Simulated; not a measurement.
# 2H-CrSe2 bilayer, AA: dipole of the cell against applied field, fitted and tested on a withheld row

System: 2H-CrSe2 bilayer, AA, 4 Se and 2 Cr in the cell. Cell as run: a = 3.171, b = 3.171, c = 27.986 Å, angles 90.0, 90.0, 120.0°, 6 atoms. From the study “2H-CrSe2 bilayer (AA) in a perpendicular field”.

Method: plane-wave DFT, PBE-D3(BJ), built-in PAW; response to a field along the normal, atoms held. The program's warnings: xc potential rough in thin density. Semilocal functionals give gaps that are too small, and excitons are not included. The main runs have no spin polarisation; a magnetic state could lie lower and would change these results. Spin-orbit coupling is left out.

Results; the value marked ? is withheld:

| applied field (V/Å) | dipole of the cell (e·Å) |
| --- | --- |
| -0.25 | -0.1346 |
| -0.03 | -0.0161 |
| 0 | 0.0000 |
| 0.03 | 0.0161 |
| 0.15 | ? |
| 0.25 | 0.1346 |

Q: Choose a law, fit it, and give the withheld dipole of the cell (applied field = 0.15 V/Å).

**Law.** In a weak field the induced dipole is proportional to the field, so the points should lie on a straight line whose intercept is the permanent dipole. In symbols, p = c0 + c1 F, with dipole of the cell in e·Å.

**Fit.** Least squares on 5 rows: the means are 0 for F and 0 for the value; the sums about the means are Sxx = 0.1268 and Sxy = 0.068266. So c1 = Sxy/Sxx = 0.538375 and c0 = 0 − c1 × 0 = 0.

| applied field (V/Å) | computed | fit | computed − fit |
| --- | --- | --- | --- |
| -0.25 | -0.1346 | -0.13459 | -0.00001 |
| -0.03 | -0.0161 | -0.01615 | 0.00005 |
| 0 | 0.0000 | 0.00000 | 0.00000 |
| 0.03 | 0.0161 | 0.01615 | -0.00005 |
| 0.25 | 0.1346 | 0.13459 | 0.00001 |

The slope, 0.538 e Å²/V, is the response of the cell; times 14.40 eV Å it is a polarisability volume α of 7.75 Å³. Over the cell's area of 8.708 Å², 4πα/A = 11.2 Å, which in a slab model is d (1 − 1/ε).

**Prediction.** At applied field = 0.15 V/Å the law predicts 0.08076 e·Å. The computed value is 0.0807 e·Å, within one unit of its last digit of the prediction. The row lies between fitted rows, so this is an interpolation. The miss is of the size of the rounding of the printed values.

Wall times in the study that this comes from, which may hold more runs than are used here (PBE-D3(BJ), CrSe2, 6 atoms, k-mesh 18×18×1, cutoff 420 eV), all on 4 threads of Intel Xeon Platinum 8488C (Sapphire Rapids), shared host:

| run | runs | wall time |
| --- | --- | --- |
| SCF, bands and DOS | 2 | 27 to 30 s each |
| SCF and bands | 4 | 19 to 20 s each |

[Hosts, paths, dates, database ids (printed as entryN), source tags and the programs' standing remarks are cut or masked in the printed files.]

[Maps of the electrostatic potential energy from the program leave out the sawtooth potential of an applied field or a dipole correction, so their vacuum need not be flat; planar profiles and work functions include it.]
